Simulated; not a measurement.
# Zn(0001) / 4.5 Å / 2 layers Pt(111) / 4.5 Å / Zn(0001) under bias

Aim: the current through Zn(0001) / 4.5 Å / 2 layers Pt(111) / 4.5 Å / Zn(0001) against voltage, with the density solved under bias.

Method: plane-wave DFT, PBE, PAW files; density and current solved under bias between two reservoirs (Landauer), atoms on ideal sites; PAW set soft_1.

## (1) Starting point

The cell holds 22 atoms: 20 Zn and 2 Pt. Cell: a = 2.665 Å, b = 2.665 Å, c = 69.972 Å, α = 90.0°, β = 90.0°, γ = 120.0°. It derives from Zn and Pt. Regions: left lead, 10 atoms (10 Zn); right lead, 10 atoms (10 Zn); film, 2 atoms (2 Pt). Vacuum lies along c.

## (2) With a voltage probe of 50 meV

The density is solved on a 8×8 mesh with one point along the slab's normal, since vacuum closes the cell; the transmission takes a finer 16×16 mesh, because tunnelling weighs small parts of the zone. The current is taken at 300 K, and the energy step of 0.036 eV resolves that Fermi function; the density is filled with the wider smearing of 0.1 eV, which the coarser mesh needs. The outer part of each lead acts as a reservoir. The middle film gets a voltage probe: a level width of 0.05 eV and a Fermi level of its own, at which no net current enters it.

The input, input.yaml:

```yaml
crystal:
  lattice:
    - [2.6648, 0.0, 0.0]
    - [-1.3324, 2.307784496, 0.0]
    - [0.0, 0.0, 69.9723903272]
  atoms:
    - { symbol: Zn, position: [0.3333333333, 0.6666666667, 0.100039458] }
    - { symbol: Zn, position: [0.6666666667, 0.3333333333, 0.1353869713] }
    - { symbol: Zn, position: [0.3333333333, 0.6666666667, 0.1707344846] }
    - { symbol: Zn, position: [0.6666666667, 0.3333333333, 0.206081998] }
    - { symbol: Zn, position: [0.3333333333, 0.6666666667, 0.2414295113] }
    - { symbol: Zn, position: [0.6666666667, 0.3333333333, 0.2767770246] }
    - { symbol: Zn, position: [0.3333333333, 0.6666666667, 0.3121245379] }
    - { symbol: Zn, position: [0.6666666667, 0.3333333333, 0.3474720513] }
    - { symbol: Zn, position: [0.3333333333, 0.6666666667, 0.3828195646] }
    - { symbol: Zn, position: [0.6666666667, 0.3333333333, 0.4181670779] }
    - { symbol: Pt, position: [0.3333333333, 0.6666666667, 0.4824781581] }
    - { symbol: Pt, position: [0.6666666667, 0.3333333333, 0.5175218419] }
    - { symbol: Zn, position: [0.6666666667, 0.3333333333, 0.5818329221] }
    - { symbol: Zn, position: [0.3333333333, 0.6666666667, 0.6171804354] }
    - { symbol: Zn, position: [0.6666666667, 0.3333333333, 0.6525279487] }
    - { symbol: Zn, position: [0.3333333333, 0.6666666667, 0.6878754621] }
    - { symbol: Zn, position: [0.6666666667, 0.3333333333, 0.7232229754] }
    - { symbol: Zn, position: [0.3333333333, 0.6666666667, 0.7585704887] }
    - { symbol: Zn, position: [0.6666666667, 0.3333333333, 0.793918002] }
    - { symbol: Zn, position: [0.3333333333, 0.6666666667, 0.8292655154] }
    - { symbol: Zn, position: [0.6666666667, 0.3333333333, 0.8646130287] }
    - { symbol: Zn, position: [0.3333333333, 0.6666666667, 0.899960542] }
kpoints:
  mp_grid: { grid: [8, 8, 1] }
hamiltonian:
  xc: pbe
  pseudopotentials: { kind: paw, paw: { folder: soft_1 } }
scf:
  occupations: { method: fermi_dirac, width: 0.1 }
  max_iter: 80
output:
  current_voltage:
    leads: [[4, 6], [16, 18]]
    bias: [0.5]
    kmesh: [16, 16]
    de: 0.036
    electrode_ends: [9, 12]
    voltage_probe: { sites: [10, 11], broadening: 0.05 }
  write_potential: true
  write_density: true
  volumetric_format: npy
```

Launch:

```console
dft run input.yaml --threads 4 --pin off --max-ram 15360MiB --backend cpu --events-out ev --progress --plain --runs-dir out
```

Numbers of over 12 decimals in the logs are rounded to 6 here.

The program printed:

```text
Engine: dft, aarch64-unknown-linux-gnu
Pseudopotentials: kind: paw
Pseudopotential: Zn, paw, valence charge 12, recommended cutoff 420 eV (normal), soft_1/Zn.paw
Pseudopotential: Pt, paw, valence charge 18, recommended cutoff 420 eV (normal), soft_1/Pt.paw
Functional definition: PBE
  parameter kappa = 0.804
  parameter beta = 0.066725
  exchange = pbe_x(kappa = kappa, mu = beta*pi^2/3)
  correlation = pbe_c(beta = beta)
Crystal: 22 atoms, lattice volume = 430.315 Å³
Basis set: ecut = 420 eV, 8579 PW (Γ)
Bands: 166, of which v1, the nominal top of the filled ones, is band 138 counted from 1 (137 counted from 0)
Symmetry: 6 space group operations
Space group: P3m1 (ITA 156), of the structure as read, at distance tolerance 7.5e-5 Å
k-points: 10 of 64 (time reversal used)
Non-local potential: Zn, projectors of the file, l = 0: 2, l = 1: 2, l = 2: 3, l = 3: 1
Non-local potential: Pt, projectors of the file, l = 0: 3, l = 1: 2, l = 2: 2, l = 3: 1
PAW form: soft (Blöchl's): semilocal exchange-correlation on the pseudo side does not see the compensation charge
PAW one-centre angular grid: Zn, 590 points (default); XC on 64 Gauss nodes
PAW one-centre angular grid: Pt, 590 points (default); XC on 64 Gauss nodes
Initial wavefunctions: pseudopotential atomic-orbital guess
Functional: x = pbe(κ = 0.804, μ = 0.219515), c = pbe(β = 0.066725)
SCF iter   1: F=—  HF=-91431.291969 eV  |F-HF|=—  |Δ(HF+E_count)|=         —  Δρ=5.04e-2  dr2=7.88e1  ethr=3.10e-3  ⟨swp⟩=8.6  Hψ=8095  notcnv=0  defer=70
preconditioner: auto → LDOS  [metal: Δε(μ)=0.015 eV  Ē_g=9.794 eV  σ=0.100 eV  W_gap=0.04  n_scr=56 (ndim 8)  ℏωp=28.9 eV  f_vac=0.194  D(μ)=8.95/eV (n_scr^D=42)  β→1.0]
SCF iter   2: F=—  HF=-91436.500571 eV  |F-HF|=—  |Δ(HF+E_count)|=    5.21e0  Δρ=9.13e-2  dr2=3.07e2  ethr=3.10e-3  ⟨swp⟩=3.1  Hψ=3625  notcnv=0  defer=120  recentre
SCF iter   3: F=—  HF=-91428.476983 eV  |F-HF|=—  |Δ(HF+E_count)|=    8.02e0  Δρ=1.13e-2  dr2=1.85e0  ethr=3.10e-3  ⟨swp⟩=2.1  Hψ=3437  notcnv=0  defer=103
SCF iter   4: F=—  HF=-91428.364920 eV  |F-HF|=—  |Δ(HF+E_count)|=   1.12e-1  Δρ=7.19e-3  dr2=1.98e0  ethr=6.72e-4  ⟨swp⟩=2.0  Hψ=3193  notcnv=0  defer=108
SCF iter   5: F=—  HF=-91428.353157 eV  |F-HF|=—  |Δ(HF+E_count)|=   1.18e-2  Δρ=4.43e-3  dr2=7.42e-1  ethr=6.72e-4  ⟨swp⟩=1.3  Hψ=1555  notcnv=0  defer=108
SCF iter   6: F=—  HF=-91428.336363 eV  |F-HF|=—  |Δ(HF+E_count)|=   1.68e-2  Δρ=9.93e-4  dr2=3.61e-2  ethr=2.69e-4  ⟨swp⟩=1.4  Hψ=1565  notcnv=0  defer=108
SCF iter   7: F=—  HF=-91428.335509 eV  |F-HF|=—  |Δ(HF+E_count)|=   8.54e-4  Δρ=2.05e-4  dr2=8.01e-4  ethr=1.31e-5  ⟨swp⟩=1.5  Hψ=2069  notcnv=0  defer=108
SCF iter   8: F=—  HF=-91428.335536 eV  |F-HF|=—  |Δ(HF+E_count)|=   2.73e-5  Δρ=9.87e-5  dr2=1.44e-4  ethr=2.90e-7  ⟨swp⟩=2.0  Hψ=2817  notcnv=0  defer=108
SCF iter   9: F=—  HF=-91428.335547 eV  |F-HF|=—  |Δ(HF+E_count)|=   1.09e-5  Δρ=4.12e-5  dr2=2.51e-5  ethr=5.22e-8  ⟨swp⟩=2.1  Hψ=2875  notcnv=0  defer=108
SCF iter  10: F=—  HF=-91428.335657 eV  |F-HF|=—  |Δ(HF+E_count)|=   1.10e-4  Δρ=1.87e-5  dr2=2.81e-6  ethr=9.11e-9  ⟨swp⟩=2.2  Hψ=2827  notcnv=0  defer=108
SCF iter  11: F=—  HF=-91428.335657 eV  |F-HF|=—  |Δ(HF+E_count)|=   1.92e-7  Δρ=7.99e-6  dr2=4.85e-7  ethr=1.02e-9  ⟨swp⟩=2.8  Hψ=2918  notcnv=0  defer=108
SCF iter  12: F=-91428.335657 eV  HF=-91428.335657 eV  |F-HF|=1.30e-8  |Δ(HF+E_count)|=   1.55e-8  Δρ=2.59e-6  dr2=4.75e-8  ethr=3.62e-11  ⟨swp⟩=14.4  Hψ=7851  notcnv=0
SCF 1 converged in 12 iterations: F = -91428.335657 eV  dr2 = 4.75e-8
  greatest PAW one-centre occupation: 1.000 electrons in one spin orbital (limit 2), on the Pt atom at site 10 (counted from 0), in its partial waves of l = 0
bias +0 V, iteration  1: dr2 4.88e-2 eV, mean Fermi level 8.3490 eV
bias +0 V, iteration  2: dr2 1.37e-3 eV, mean Fermi level 8.3441 eV
bias +0 V, iteration  3: dr2 9.71e-4 eV, mean Fermi level 8.3460 eV
bias +0 V, iteration  4: dr2 9.16e-5 eV, mean Fermi level 8.3456 eV
bias +0 V, iteration  5: dr2 7.22e-6 eV, mean Fermi level 8.3454 eV
bias +0 V, iteration  6: dr2 6.01e-7 eV, mean Fermi level 8.3454 eV
bias +0 V, iteration  7: dr2 3.61e-7 eV, mean Fermi level 8.3454 eV
bias +0 V, iteration  8: dr2 3.21e-8 eV, mean Fermi level 8.3454 eV
transmission: 144 of 1440 steps passed
transmission: 288 of 1440 steps passed
[...]
transmission: 1440 of 1440 steps passed
bias +0.5 V, iteration  1: dr2 7.14e1 eV, mean Fermi level 8.3710 eV
bias +0.5 V, iteration  2: dr2 1.43e1 eV, mean Fermi level 8.3537 eV
bias +0.5 V, iteration  3: dr2 2.29e-1 eV, mean Fermi level 8.3481 eV
bias +0.5 V, iteration  4: dr2 8.69e-4 eV, mean Fermi level 8.3475 eV
bias +0.5 V, iteration  5: dr2 6.53e-5 eV, mean Fermi level 8.3468 eV
bias +0.5 V, iteration  6: dr2 2.77e-5 eV, mean Fermi level 8.3470 eV
bias +0.5 V, iteration  7: dr2 4.07e-6 eV, mean Fermi level 8.3469 eV
bias +0.5 V, iteration  8: dr2 8.63e-7 eV, mean Fermi level 8.3469 eV
bias +0.5 V, iteration  9: dr2 1.64e-7 eV, mean Fermi level 8.3469 eV
bias +0.5 V, iteration 10: dr2 3.77e-8 eV, mean Fermi level 8.3469 eV
transmission: 147 of 1470 steps passed
transmission: 294 of 1470 steps passed
[...]
transmission: 1470 of 1470 steps passed
bias +0.5 V, iteration  1: dr2 5.52e-1 eV, mean Fermi level 8.3320 eV
bias +0.5 V, iteration  2: dr2 4.29e-2 eV, mean Fermi level 8.3407 eV
bias +0.5 V, iteration  3: dr2 2.87e-3 eV, mean Fermi level 8.3420 eV
bias +0.5 V, iteration  4: dr2 6.11e-5 eV, mean Fermi level 8.3429 eV
bias +0.5 V, iteration  5: dr2 6.77e-6 eV, mean Fermi level 8.3430 eV
bias +0.5 V, iteration  6: dr2 1.53e-6 eV, mean Fermi level 8.3430 eV
bias +0.5 V, iteration  7: dr2 3.84e-7 eV, mean Fermi level 8.3430 eV
bias +0.5 V, iteration  8: dr2 1.10e-7 eV, mean Fermi level 8.3430 eV
bias +0.5 V, iteration  9: dr2 1.12e-8 eV, mean Fermi level 8.3430 eV
transmission: 147 of 1470 steps passed
transmission: 294 of 1470 steps passed
[...]
transmission: 1470 of 1470 steps passed
bias +0.5 V, iteration  1: dr2 1.15e-1 eV, mean Fermi level 8.3498 eV
bias +0.5 V, iteration  2: dr2 6.81e-3 eV, mean Fermi level 8.3457 eV
bias +0.5 V, iteration  3: dr2 9.31e-4 eV, mean Fermi level 8.3453 eV
bias +0.5 V, iteration  4: dr2 4.22e-5 eV, mean Fermi level 8.3449 eV
bias +0.5 V, iteration  5: dr2 1.10e-6 eV, mean Fermi level 8.3448 eV
bias +0.5 V, iteration  6: dr2 2.16e-7 eV, mean Fermi level 8.3448 eV
bias +0.5 V, iteration  7: dr2 5.51e-8 eV, mean Fermi level 8.3448 eV
transmission: 147 of 1470 steps passed
transmission: 294 of 1470 steps passed
[...]
transmission: 1470 of 1470 steps passed
WARN: The output density's exchange-correlation potential varies sharply where the density is thin. Do not read a vacuum level from v_tot or v_xc, or from such a field of the output density. On a cell that repeats whose density bears no net charge and no dipole along the vacuum's axis use v_es (v_loc + v_h of the components); under efield.dipole_correction with no amplitude use v_es + v_field, which holds any externa [...]
SCF converged after 12 iterations
Free energy (F): -91428.335657 eV
Harris-Foulkes:  -91428.335657 eV  (|F-HF|=1.30e-8)
Internal energy: -91428.015876 eV  (E = F + TS)
E sigma→0 (E₀):  -91428.175766 eV
Entropy (-TS):   -0.319781 eV (-14.536 meV/atom)
Fermi energy:    8.349726 eV
--- Per-component energies (eV) ---
  E_band       = -412.144533
  E_kinetic    = 4132.949203
  E_local      = -360647.259805  (includes V_loc(G=0)·N_el)
  E_nonlocal   = 16748.255709
  E_hartree    = 174945.892494
  E_xc         = -2032.831706
  E_vxc        = -1562.615096  (∫ρ·V_xc dr)
  E_paw        = -56885.005313  (= ΣΔE_a)
  E_vpaw       = -8975.329972  (= ΣTr[D̂ρ^β])
  E_aug_tail   = -0.003212  (compensation charges beyond the density's cutoff)
  E_ewald      = 132309.986754
  E_smearing   = -0.319781  (= −TS)
  E_closure    = -0.000000  (closes the sum)
  Σ components = -91428.335657   (vs F -91428.335657, Δ=0.00e0)
--- Band table (eV; the first three rows and the last of 10) ---
  k-point 0: bands = [... 134 lower, 5.1043, 5.3918, 5.4218, 6.4641, 6.8482, 7.0000, 7.6556, 7.6556, ... 24 higher]
  k-point 1: bands = [... 134 lower, 5.5774, 5.9183, 6.0211, 6.2209, 6.8579, 7.3367, 7.3958, 7.4633, ... 24 higher]
  k-point 2: bands = [... 134 lower, 6.3626, 6.6399, 6.8086, 7.2355, 7.6711, 7.6962, 8.1744, 8.4320, ... 24 higher]
  k-point 9: bands = [... 134 lower, 8.6200, 8.6201, 8.6476, 8.6480, 9.7629, 9.7630, 9.7901, 9.7905, ... 24 higher]
--- Current–voltage curve ---
  leads      : [4, 6] from 7.00 to 29.26 and [16, 18] from 40.71 to 62.97 Å, reservoirs outside 21.17 and 48.81
  electrodes : end at 29.26 and 40.71 Å
  density    : 198 bands, filled at a thermal energy of 1.000e-1 eV; current at 300 K
  bias (V)   current (A)   every other point   every other energy   edges, levels   drop (V)   electrons moved   misfit (meV)   iterations
        +0      0.0000e0            0.0000e0             0.0000e0        0.0000e0     +0.000            0.00e0           58.6   8
      +0.5     2.4435e-6           2.7569e-6            2.4483e-6      5.0509e-11     +0.470           3.78e-3           57.9   26
  At 0 V the conductance is 5.8081e-6 S, 9.4445e13 S/m².
```

Elapsed: 7.2 min, on 4 threads of Arm Neoverse V1, shared host; peak memory 2.4 GiB.

In the SCF lines HF is the Harris–Foulkes energy and dr2 the Hartree energy of the density residual, in eV; the loop may stop once dr2 is under the threshold and the program's other checks hold. Hψ counts applications of the Hamiltonian.

Numbers from this step:

```
free energy                               : -91428.3357 eV
energy at zero smearing                   : -91428.1758 eV
Fermi energy                              : 8.350 eV
conductance at 0 V                        : 9.44e13 S/m²
conductance at 0 V per cell               : 0.07496 G₀
current at 0.5 V                          : 2.44e-6 A
voltage drop at 0.5 V                     : 0.4702 V
cell area                                 : 6.150 Å²
I/V at the lowest positive bias, per cell : 0.06307 G₀
```

Cell area 6.150 Å². Current through one cell, I against bias:

```
bias (V)  current through one cell, I (μA)
   0.000                                 0
   0.500                              2.44
```

Curves for up to five of the biases; the window between the two Fermi levels is ±V/2. The transmission per spin, zone mean by energy, zero at the mean Fermi level; read off at these points:

```
energy (eV)     0 V   0.5 V
     -0.540       -  0.0198
     -0.504       -  0.0211
     -0.468       -  0.0229
     -0.432       -  0.0265
     -0.396       -  0.0307
     -0.360       -  0.0321
     -0.324       -  0.0302
     -0.288  0.0240  0.0265
     -0.252  0.0200  0.0224
     -0.216  0.0186  0.0189
     -0.180  0.0191  0.0183
     -0.144  0.0199  0.0191
     -0.108  0.0212  0.0199
     -0.072  0.0255  0.0220
     -0.036  0.0320  0.0273
      0.000  0.0377  0.0333
      0.036  0.0434  0.0382
      0.072  0.0490  0.0444
      0.108  0.0515  0.0498
      0.144  0.0495  0.0510
      0.180  0.0449  0.0480
      0.216  0.0401  0.0430
      0.252  0.0368  0.0385
      0.288  0.0358  0.0356
      0.324       -  0.0351
      0.360       -  0.0376
      0.396       -  0.0425
      0.432       -  0.0499
      0.468       -  0.0577
      0.504       -  0.0620
      0.540       -  0.0604
```

The open channels of the leads at 0 V, zone mean by energy, zero at the Fermi level:

```
energy (eV)  channels left  channels right
     -0.288          0.730           0.730
     -0.252          0.730           0.730
     -0.216          0.730           0.730
     -0.180          0.730           0.730
     -0.144          0.730           0.730
     -0.108          0.684           0.684
     -0.072          0.684           0.684
     -0.036          0.684           0.684
      0.000          0.660           0.660
      0.036          0.660           0.660
      0.072          0.660           0.660
      0.108          0.660           0.660
      0.144          0.637           0.637
      0.180          0.637           0.637
      0.216          0.637           0.637
      0.252          0.602           0.602
      0.288          0.566           0.566
```

The Hartree potential energy less that at 0 V, planar mean, 0.5 V by z:

```
z (Å)  Hartree potential energy less that at 0 V, planar mean, 0.5 V (eV)
    0                                                            -0.00406
    2                                                              0.0867
    4                                                               0.176
    6                                                               0.242
    8                                                               0.246
   10                                                               0.246
   12                                                               0.245
   14                                                               0.242
   16                                                               0.238
   18                                                               0.234
   20                                                               0.233
   22                                                               0.232
   24                                                               0.226
   26                                                               0.225
   28                                                               0.228
   30                                                               0.219
   32                                                              0.0774
   34                                                              0.0253
   36                                                              0.0239
   38                                                             -0.0203
   40                                                              -0.230
   42                                                              -0.240
   44                                                              -0.241
   46                                                              -0.243
   48                                                              -0.244
   50                                                              -0.238
   52                                                              -0.236
   54                                                              -0.239
   56                                                              -0.245
   58                                                              -0.248
   60                                                              -0.249
   62                                                              -0.247
   64                                                              -0.241
   66                                                              -0.182
   68                                                             -0.0936
```

The biased cycles converged, and the potential of a lead differs from one period to the next by at most 59 meV, more than the few hundredths of an eV wanted.

By hand: at 0.5 V the transmission averages 0.0333 per spin between −V/2 and V/2, so I ≈ G0 T V = 7.748×10⁻⁵ S × 0.0333 × 0.5 V = 1.3e-6 A, against 2.4e-6 A from the program's sum. The listed transmission is the coherent part alone; the rest of the current passes by way of the voltage probe.

(Part 1 of 2 ends here.)

[Logs are printed without paths, hosts, clocks, repeated set-up lines and the standing remarks that a program may print on its own settings, such as how far it seeks lower states.]

[Hosts, paths, dates, database ids (printed as entryN), source tags and the programs' standing remarks are cut or masked in the printed files.]
